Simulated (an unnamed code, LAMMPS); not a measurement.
# Na+ triflate in dimethyl sulfoxide and tetrahydrofuran at 300 K (123 atoms): cheaper and dearer calculations compared, part 2 of 3

One fixed geometry of Na+ triflate in dimethyl sulfoxide and tetrahydrofuran at 300 K (123 atoms) is solved on a ladder of settings. A setting counts as converged where the r.m.s. difference of forces stays under 1 % of the r.m.s. force.

unnamed code; Kohn-Sham DFT, PBE+D4, PAW (set soft_2), plane waves.

The cell: 30 C, 15 O, 64 H, 6 S, 6 F and 2 Na. The network of contacts between molecules at the start is that of the classical potential that made the cell. The density was typed from a rule of thumb and may lie off the real one at this temperature. Only the Γ point is sampled in the main run, in a cell whose shortest periodic width is 11 Å.

So far. Step 9 (Cutoff 600 eV): Forces differ from the reference by 4.9 meV/Å r.m.s., 0.56 % of their size, within a tolerance of 1 %; the energy by -3.1 meV/atom and the pressure by -0.022 GPa. Step 10 (Support functions high): Forces differ from the reference by 5.4 meV/Å r.m.s., 0.61 % of their size, within a tolerance of 1 %; the energy by -4.1 meV/atom and the pressure by -0.029 GPa. It took 6.8 min and 24 cycles; the reference's time can't be set against it, since the two runs asked for unlike analyses.

## 11. Charge +1 (smearing 0.025 eV, spin polarised)

One electron is taken out with the atoms held, which probes the frontier levels; spin is allowed. Besides, the occupations change to fermi-dirac smearing of 0.025 eV.

This step: Kohn-Sham DFT, PBE+D4, PAW (set soft_2), plane waves (unnamed code).

File input.yaml:

```yaml
crystal:
  lattice:
    - [11.27623, 0.0, 0.0]
    - [0.0, 11.27623, 0.0]
    - [0.0, 0.0, 11.27623]
  atoms:
    [... the 123 atom lines of step 3 ...]
total_charge: 1
kpoints:
  mp_grid: { grid: [1, 1, 1] }
hamiltonian:
  xc: pbe
  dispersion: d4
scf:
  occupations: { method: fermi_dirac, width: 0.025 }
  lower_state_search: "off"
output:
  forces: true
  stress: true
  populations: true
  dos:
    method: { smearing: { sigma: 0.15 } }
    de: 0.1
    projected: { site_lists: { C: [C], F: [F], H: [H], Na: [Na], O: [O] } }
  eigenvalues: true
  write_density: true
  write_potential: true
  volumetric_format: npy
magnetization:
  spin_polarized: true
```

Started as:

```
dft run input.yaml --threads 8 --pin off --max-ram 15872MiB --backend cpu --events-out ev --progress --plain --runs-dir out
```

Elapsed: 37 s, on 8 threads of AMD EPYC 7B13 (Zen 3), shared host; peak memory 2.8 GiB.

The program notes that spin was on with no starting moments.

Keys that differ from the reference: magnetization.spin_polarized = true, scf.lower_state_search = "off", scf.occupations.method = "fermi_dirac", scf.occupations.width = 0.025 and total_charge = 1.

Forces differ from the reference by 60 meV/Å r.m.s., 6.8 % of their size. It took 37 s and 49 cycles; the reference's time can't be set against it, since the two runs asked for unlike analyses. The charged cell sits on a uniform background, and 4 levels, counted over both spins, are partly filled, with a moment of 0.99 μB; smearing, self-interaction or a start without moments can each leave the charge so.

Numbers from this run:

```yaml
free_energy: -30292.1299 eV
free_energy_per_atom: -246.2775 eV/atom
scf_cycles: 49
pressure: 2.863 GPa
r_m_s_force_component: 0.8781 eV/Å
longest_force: 3.69 eV/Å
fermi_energy: -0.5764 eV
levels_partly_filled_by_over_2_per_cent: 4
total_moment: 0.9925 μB
absolute_moment: 1.077 μB
spilling_of_the_projection: 0.01483
```

Length of the force by element and coordination:

| element | coordination | atoms | mean length of the force (eV/Å) | spread | least | most |
| --- | --- | --- | --- | --- | --- | --- |
| C | all | 30 | 1.85 | 0.733 | 0.311 | 3.47 |
| F | all | 6 | 1.21 | 0.591 | 0.383 | 1.84 |
| H | all | 64 | 1.01 | 0.623 | 0.211 | 3.30 |
| Na | all | 2 | 0.527 | 0.129 | 0.398 | 0.656 |
| O | all | 15 | 1.15 | 0.634 | 0.342 | 2.86 |
| O | 1 | 3 | 1.33 | 0.497 | 0.790 | 1.99 |
| O | 2 | 9 | 1.16 | 0.741 | 0.342 | 2.86 |
| O | 3 | 3 | 0.941 | 0.203 | 0.685 | 1.18 |
| S | all | 6 | 2.22 | 1.19 | 0.444 | 3.69 |
| S | 3 | 4 | 1.50 | 0.737 | 0.444 | 2.52 |
| S | 4 | 2 | 3.67 | 0.021 | 3.65 | 3.69 |

Löwdin charges by element and coordination (they lack the spilled electrons, 0.045 e an atom on average):

| element | coordination | atoms | mean charge (e) | spread | least | most |
| --- | --- | --- | --- | --- | --- | --- |
| C | all | 30 | -0.230 | 0.307 | -0.613 | 0.626 |
| F | all | 6 | -0.227 | 0.0093 | -0.241 | -0.209 |
| H | all | 64 | 0.203 | 0.0215 | 0.161 | 0.251 |
| Na | all | 2 | 0.771 | 0.0055 | 0.765 | 0.776 |
| O | all | 15 | -0.626 | 0.215 | -0.816 | -0.289 |
| O | 1 | 3 | -0.772 | 0.0034 | -0.776 | -0.767 |
| O | 2 | 9 | -0.573 | 0.234 | -0.816 | -0.289 |
| O | 3 | 3 | -0.637 | 0.197 | -0.785 | -0.359 |
| S | all | 6 | 1.60 | 0.514 | 1.21 | 2.35 |
| S | 3 | 4 | 1.24 | 0.0291 | 1.21 | 1.28 |
| S | 4 | 2 | 2.32 | 0.0266 | 2.30 | 2.35 |

Magnetic moments by element and coordination:

| element | coordination | atoms | mean moment (μB) | spread | least | most |
| --- | --- | --- | --- | --- | --- | --- |
| C | all | 30 | 8.0e-4 | 7.0e-4 | -1.0e-4 | 0.0025 |
| F | all | 6 | 0 | 0 | 0 | 1.0e-4 |
| H | all | 64 | 0.0014 | 0.0024 | -1.0e-4 | 0.0093 |
| Na | all | 2 | 0 | 0 | 0 | 0 |
| O | all | 15 | 0.0291 | 0.029 | 2.0e-4 | 0.0901 |
| O | 1 | 3 | 0.0111 | 0.0069 | 0.002 | 0.0188 |
| O | 2 | 9 | 0.0404 | 0.0324 | 2.0e-4 | 0.0901 |
| O | 3 | 3 | 0.0131 | 0.0062 | 0.0084 | 0.0219 |
| S | all | 6 | 0.0041 | 0.0044 | -6.0e-4 | 0.0124 |
| S | 3 | 4 | 0.0063 | 0.0038 | 0.0023 | 0.0124 |
| S | 4 | 2 | -3.0e-4 | 3.0e-4 | -6.0e-4 | 0 |

States in the cell by windows of 1 eV, zero at the Fermi level; the larger projections on atomic orbitals stand beside the total:

| from (eV) | to (eV) | total up | total down | C p | O p | H s | F p | C s |
| --- | --- | --- | --- | --- | --- | --- | --- | --- |
| -18 | -15 | 0.0 | 0.0 | 0.0 | 0.0 | 0.0 | 0.0 | 0.0 |
| -15 | -14 | 7.3 | 7.1 | 1.6 | 0.1 | 2.5 | 0.0 | 6.1 |
| -14 | -13 | 2.1 | 2.2 | 0.7 | 0.1 | 0.8 | 0.0 | 2.3 |
| -13 | -12 | 10.1 | 10.1 | 1.2 | 1.4 | 4.2 | 1.1 | 9.6 |
| -12 | -11 | 0.6 | 0.6 | 0.0 | 0.0 | 0.4 | 0.0 | 0.6 |
| -11 | -10 | 0.7 | 0.7 | 0.3 | 0.1 | 0.0 | 0.6 | 0.0 |
| -10 | -9 | 10.5 | 10.1 | 5.1 | 1.4 | 4.1 | 1.4 | 4.1 |
| -9 | -8 | 8.8 | 9.2 | 4.7 | 0.9 | 2.7 | 5.2 | 3.2 |
| -8 | -7 | 3.8 | 3.4 | 2.4 | 2.0 | 0.7 | 0.6 | 0.1 |
| -7 | -6 | 13.5 | 13.7 | 14.1 | 4.0 | 5.4 | 0.1 | 0.3 |
| -6 | -5 | 20.3 | 19.8 | 10.2 | 8.6 | 4.7 | 9.3 | 0.4 |
| -5 | -4 | 22.3 | 22.5 | 18.1 | 5.9 | 9.1 | 9.1 | 0.3 |
| -4 | -3 | 15.1 | 15.3 | 11.8 | 6.0 | 5.8 | 3.5 | 0.1 |
| -3 | -2 | 17.5 | 17.7 | 14.6 | 13.1 | 5.2 | 0.4 | 0.4 |
| -2 | -1 | 12.4 | 12.6 | 6.2 | 14.0 | 2.7 | 0.6 | 0.4 |
| -1 | 0 | 10.8 | 9.1 | 1.7 | 13.2 | 2.1 | 0.0 | 0.1 |
| 0 | 1 | 0.2 | 1.9 | 0.2 | 1.4 | 0.3 | 0.0 | 0.0 |
| 1 | 4 | 0.0 | 0.0 | 0.0 | 0.0 | 0.0 | 0.0 | 0.0 |
| 4 | 5 | 3.5 | 3.4 | 0.6 | 0.5 | 1.4 | 0.0 | 0.6 |

Between -26 and -18 eV lie 50 more states.

Not all projections were asked for or kept, so they needn't add up to the total.

The levels nearest the highest filled one (over half full), pooled over k-points and spins:

| level less the highest filled one (eV) | occupation |
| --- | --- |
| -0.144 | 0.998 |
| -0.108 | 0.992 |
| -0.0657 | 0.956 |
| -0.0208 | 0.781 |
| -0.0064 | 0.667 |
| 0 | 0.608 |
| 4.65 | 0 |
| 4.66 | 0 |
| 4.79 | 0 |
| 4.80 | 0 |
| 4.84 | 0 |
| 4.86 | 0 |

Spin density in the ac plane at fractional y = 0.504, with atoms of C and H and S and O and F within 0.2 Å of it.

Values in units of 1e-2 e/Å³, 13 rows by 16 columns, each cell a mean:
```
0.0 0.0 0.0 0.0 0.0 0.0 0.3 1.4 0.0 0.0 0.2 0.1 0.0 0.0 0.0 0.0
0.0 0.0 0.0 0.0 0.0 0.0 0.0 0.0 0.2 0.3 0.0 0.0 0.0 0.0 0.0 0.0
0.0 0.0 0.1 0.1 0.0 0.0 0.0 0.0 0.0 0.1 0.0 0.0 0.0 0.0 0.0 0.0
0.0 0.0 0.1 0.2 0.0 0.0 0.0 0.0 0.0 0.0 0.0 0.0 0.0 0.0 0.0 0.0
0.0 0.0 0.0 0.0 0.1 0.0 0.0 0.0 0.0 0.0 0.0 0.0 0.0 0.0 0.0 0.0
0.0 0.0 0.0 0.0 0.0 0.0 0.0 0.0 0.0 0.0 0.0 0.0 0.0 0.0 0.0 0.0
0.0 0.0 0.0 0.0 0.0 0.0 0.0 0.0 0.0 0.0 0.0 0.0 0.0 0.0 0.0 0.0
0.0 0.0 0.0 0.0 0.0 0.0 0.0 0.0 0.0 0.0 0.0 0.0 0.0 0.0 0.0 0.0
0.0 0.0 0.0 0.0 0.0 0.0 0.0 0.0 0.0 0.0 0.0 0.0 0.0 0.0 0.0 0.0
0.0 0.0 0.0 0.0 0.0 0.0 0.0 0.0 0.0 0.0 0.0 0.0 0.0 0.0 0.0 0.0
0.0 0.0 0.0 0.0 0.4 0.1 0.0 0.0 0.0 0.0 0.0 0.0 0.0 0.0 0.0 0.0
0.0 0.0 0.0 0.1 0.8 0.1 0.0 0.1 0.0 0.0 0.0 0.0 0.0 0.0 0.0 0.0
0.0 0.1 0.0 0.0 0.0 0.0 0.2 2.0 0.2 0.0 0.2 0.2 0.1 0.0 0.0 0.0
```
Columns run along a (11.3 Å), rows up along c (11.3 Å). Atoms in or near the plane, at fractional coordinates: C at (0.24, 0.69), H at (0.11, 0.56), H at (0.17, 0.76), S at (0.57, 0.93), C at (0.70, 0.02), O at (0.46, 0.01), H at (0.77, 0.96), S at (0.53, 0.39), F at (0.59, 0.63).

Electrostatic potential energy in the ac plane at fractional y = 0.504, with atoms of C and H and S and O and F within 0.2 Å of it. With pseudopotentials it is smooth inside the atoms' cores, unlike the true potential.

Ten even steps from '0' (-41 eV) to '9' (6 eV), each cell a mean:
```
99878999999997311101552312899999
99988999999999872020378856899999
99999999999999984101589999999999
99999999999999998767899999999999
99999889999999999999999999999999
99998137789999999999999999999999
99998631048999999999999999999999
99999830028999999854799999999999
99998764479999999500289999999999
99866546899999999711499999999999
99712557899999999877899999999999
99978887799999998878899999999999
99999998899999986568899999999999
99999999999998741015899999999999
99998899999964520103899999999999
99986689999987751026899999999999
99887899999999987777999999999999
99877889999999999999999999999999
98753578999999999999999999999999
98400045358999999999999999999999
98400042027999999999999999999999
87654577579999999999987899999999
86578899999997336999841269999988
87778999999994002667610048999998
```
Columns run along a (11.3 Å; values clipped at the 3rd and 97th percentile), rows up along c (11.3 Å). Atoms in or near the plane, at fractional coordinates: C at (0.24, 0.69), H at (0.11, 0.56), H at (0.17, 0.76), S at (0.57, 0.93), C at (0.70, 0.02), O at (0.46, 0.01), H at (0.77, 0.96), S at (0.53, 0.39), F at (0.59, 0.63).

## 12. Another setting: basis.ecutrho_ratio = 6

Changed here: basis.ecutrho_ratio = 6.

input.yaml, the sections that differ from step 11:

```yaml
scf:
  occupations: { method: fixed }
output:
  forces: true
  stress: true
  populations: true
  dos:
    method: { smearing: { sigma: 0.08 } }
    de: 0.1
    projected: { site_lists: { C: [C], F: [F], H: [H], Na: [Na], O: [O] } }
  eigenvalues: true
basis:
  ecutrho_ratio: 6
# crystal, kpoints, hamiltonian: as in step 11
# total_charge: removed
# magnetization: removed
```

The job ended after 9.6 s (8 threads; peak memory 2.2 GiB; 66 s of CPU time).

Forces differ from the reference by 0.005 meV/Å r.m.s., 5.0e-4 % of their size, well within a tolerance of 1 %.

## 13. Cost against change

Differences are against the plane-wave reference (Kohn-Sham DFT, PBE+D4, PAW (set soft_2), plane waves), whose r.m.s. force component is 0.888 eV/Å. Energies are set beside the reference only for runs with its functional, potentials and electron count. The program adds a Pulay correction for the finite basis to its stress, so pressure follows the cutoff otherwise than in a code without one. Times are for 8 threads of AMD EPYC 7B13 (Zen 3), shared host. The reference's time includes ELF and grids, which some other runs skip.

| run | Δ force, r.m.s. (meV/Å) | share of r.m.s. force (%) | Δ energy (meV/atom) | Δ pressure (GPa) | Δ gap (eV) | cycles | time | host memory (GiB) |
| --- | --- | --- | --- | --- | --- | --- | --- | --- |
| reference | - | - | - | - | - | 10 | 12 s | 1.8 |
| functional r2SCAN+D4 (500 eV) | 188 | 21.2 | - | -1.79 | 0.597 | 11 | 27 s | 4.2 |
| k-mesh 2×2×2 | 2.33 | 0.262 | 0.174 | 1.0e-4 | -9.0e-4 | 10 | 56 s | 14 |
| functional HSE06+D4 | 298 | 33.6 | - | -2.52 | 1.57 | 19 | 1.9 min | 4.1 |
| dispersion off | 6.98 | 0.785 | - | 0.648 | 0 | 10 | 8.5 s | 1.8 |
| functional revPBE+D4 | 61.7 | 6.95 | - | 0.385 | 0.192 | 10 | 9.2 s | 1.8 |
| cutoff 600 eV | 4.94 | 0.556 | -3.15 | -0.0218 | 6.0e-4 | 10 | 14 s | 2.7 |
| support functions high | 5.45 | 0.613 | -4.07 | -0.0289 | 4.0e-4 | 24 | 6.8 min | 13 |
| charge +1 (smearing 0.025 eV, spin polarised) | 60.3 | 6.79 | - | - | - | 49 | 37 s | 2.8 |
| basis.ecutrho_ratio = 6 | 0.005 | 5.0e-4 | -0.0011 | 0 | 0 | 10 | 9.6 s | 2.2 |

## 14. What the reference run shows

With the settings judged, the reference run is read for its physics.

Neighbours are counted within 1.34 Å (H-C), 1.85 Å (C-C), 1.73 Å (C-O), 1.62 Å (C-F), 2.21 Å (C-S), 1.93 Å (O-S), 2.98 Å (O-Na).

Length of the force by element and coordination:

| element | coordination | atoms | mean length of the force (eV/Å) | spread | least | most |
| --- | --- | --- | --- | --- | --- | --- |
| C | all | 30 | 1.86 | 0.743 | 0.461 | 3.46 |
| F | all | 6 | 1.21 | 0.574 | 0.400 | 1.82 |
| H | all | 64 | 1.01 | 0.622 | 0.197 | 3.29 |
| Na | all | 2 | 0.539 | 0.110 | 0.430 | 0.649 |
| O | all | 15 | 1.19 | 0.618 | 0.442 | 2.91 |
| O | 1 | 3 | 1.39 | 0.493 | 0.867 | 2.05 |
| O | 2 | 9 | 1.21 | 0.713 | 0.442 | 2.91 |
| O | 3 | 3 | 0.961 | 0.217 | 0.683 | 1.21 |
| S | all | 6 | 2.33 | 1.21 | 0.575 | 3.92 |
| S | 3 | 4 | 1.58 | 0.702 | 0.575 | 2.56 |
| S | 4 | 2 | 3.84 | 0.0828 | 3.75 | 3.92 |

Löwdin charges by element and coordination (they lack the spilled electrons, 0.045 e an atom on average):

| element | coordination | atoms | mean charge (e) | spread | least | most |
| --- | --- | --- | --- | --- | --- | --- |
| C | all | 30 | -0.234 | 0.307 | -0.616 | 0.622 |
| F | all | 6 | -0.227 | 0.0093 | -0.240 | -0.209 |
| H | all | 64 | 0.197 | 0.0232 | 0.158 | 0.247 |
| Na | all | 2 | 0.768 | 0.0051 | 0.763 | 0.773 |
| O | all | 15 | -0.653 | 0.197 | -0.824 | -0.370 |
| O | 1 | 3 | -0.782 | 0.0072 | -0.790 | -0.773 |
| O | 2 | 9 | -0.611 | 0.211 | -0.824 | -0.370 |
| O | 3 | 3 | -0.649 | 0.197 | -0.802 | -0.370 |
| S | all | 6 | 1.58 | 0.522 | 1.20 | 2.35 |
| S | 3 | 4 | 1.22 | 0.0183 | 1.20 | 1.25 |
| S | 4 | 2 | 2.32 | 0.025 | 2.30 | 2.35 |

Density of states as counts of states in windows of 1 eV (from the Fermi level), total and the larger projections:

| from (eV) | to (eV) | total | C p | O p | H s | F p |
| --- | --- | --- | --- | --- | --- | --- |
| -10 | -9 | 29.2 | 7.5 | 1.4 | 5.4 | 5.1 |
| -9 | -8 | 6.9 | 1.7 | 1.1 | 1.1 | 0.7 |
| -8 | -7 | 16.0 | 8.5 | 2.8 | 2.7 | 0.4 |
| -7 | -6 | 34.0 | 12.6 | 5.6 | 5.4 | 3.6 |
| -6 | -5 | 40.3 | 12.3 | 7.5 | 5.9 | 9.9 |
| -5 | -4 | 40.4 | 16.3 | 5.2 | 8.5 | 8.3 |
| -4 | -3 | 28.6 | 11.1 | 9.8 | 4.5 | 0.2 |
| -3 | -2 | 37.1 | 14.4 | 14.4 | 5.5 | 0.7 |
| -2 | -1 | 12.4 | 2.4 | 8.0 | 1.2 | 0.2 |
| -1 | 0 | 20.2 | 1.6 | 13.4 | 2.1 | 0.0 |
| 0 | 1 | 1.3 | 0.1 | 0.9 | 0.2 | 0.0 |
| 1 | 4 | 0.0 | 0.0 | 0.0 | 0.0 | 0.0 |
| 4 | 5 | 17.3 | 2.2 | 1.2 | 3.1 | 0.3 |

The curve was stored every 0.100 eV, coarse against its broadening of 0.08 eV, so these counts are rough.

With fixed occupations the program's Fermi level is the highest filled level; weight inside the gap is the broadening of levels at its edges.

Between -26 and -10 eV lie 96 more states.

Not all projections were asked for or kept, so they needn't add up to the total.

The levels nearest the highest filled one (over half full), pooled over k-points and spins:

| level less the highest filled one (eV) | occupation |
| --- | --- |
| -0.587 | 2 |
| -0.390 | 2 |
| -0.239 | 2 |
| -0.177 | 2 |
| -0.104 | 2 |
| 0 | 2 |
| 4.22 | 0 |
| 4.39 | 0 |
| 4.52 | 0 |
| 4.61 | 0 |
| 4.69 | 0 |
| 4.71 | 0 |

ELF in the ac plane at fractional y = 0.504, with atoms of C and H and S and O and F within 0.2 Å of it. It is the smooth field of the valence electrons, not physical close to the nuclei.

Ten even steps from '0' (0.00 × 1e-1) to '9' (9.97 × 1e-1), each cell a mean:
```
46899610000268767637986899930034
14898510000145556203654799920000
00231000000001136655410245300000
00001331000000025775210000000000
00048996100000001221111000000000
00289998421100000000000000000000
00047996343100000233200000000000
00002563264100004777752000000000
02444688653100015876874000000000
27999766520000003676752000000000
28999767741000000244310000001100
05998679981000001333100000015520
00232258830144223554100000025640
00000001101677553354200000012210
00267730004787762134310000000000
12489983003687664455431000000000
33467741000355333566664100000001
23455310110001001467764100011000
02688533564100000245420000001000
02554467787400000000000000000000
13664477788400000000133310000001
56887556886202565200367631000366
76665213552037887411465453200699
76776200100168647645751478610489
```
Columns run along a (11.3 Å), rows up along c (11.3 Å). Atoms in or near the plane, at fractional coordinates: C at (0.24, 0.69), H at (0.11, 0.56), H at (0.17, 0.76), S at (0.57, 0.93), C at (0.70, 0.02), O at (0.46, 0.01), H at (0.77, 0.96), S at (0.53, 0.39), F at (0.59, 0.63).

Electrostatic potential energy in the ac plane at fractional y = 0.504, with atoms of C and H and S and O and F within 0.2 Å of it. With pseudopotentials it is smooth inside the atoms' cores, unlike the true potential.

Ten even steps from '0' (-41 eV) to '9' (6 eV), each cell a mean:
```
99878999999997311101552312899999
99988999999999872020378856899999
99999999999999984101589999999999
99999999999999998767899999999999
99999889999999999999999999999999
99998137789999999999999999999999
99998631048999999999999999999999
99999830028999999854799999999999
99998764479999999500289999999999
99866546899999999711489999999999
99712557899999999877899999999999
99978887799999998878899999999999
99999998899999986568899999999999
99999999999998741015899999999999
99998899999964520103899999999999
99986689999987751026899999999999
99887899999999987777999999999999
99877889999999999999999999999999
98753578999999999999999999999999
98400045358999999999999999999999
98400042027999999999999999999999
87654577579999999999987899999999
86578899999997336999841269999988
87778999999994002667610048999998
```
Columns run along a (11.3 Å; values clipped at the 3rd and 97th percentile), rows up along c (11.3 Å). Atoms in or near the plane, at fractional coordinates: C at (0.24, 0.69), H at (0.11, 0.56), H at (0.17, 0.76), S at (0.57, 0.93), C at (0.70, 0.02), O at (0.46, 0.01), H at (0.77, 0.96), S at (0.53, 0.39), F at (0.59, 0.63).

Mean Löwdin charges: C -0.23, F -0.23, H +0.20, Na +0.77, O -0.65, S +1.58 e (they miss 1.5 % of the electrons, so they add up to more than the cell's charge).

(Part 2 of 3 ends here.)

[Logs are printed without paths, hosts, clocks, repeated set-up lines and the standing remarks that a program may print on its own settings, such as how far it seeks lower states.]

[Hosts, paths, dates, database ids (printed as entryN), source tags and the programs' standing remarks are cut or masked in the printed files.]
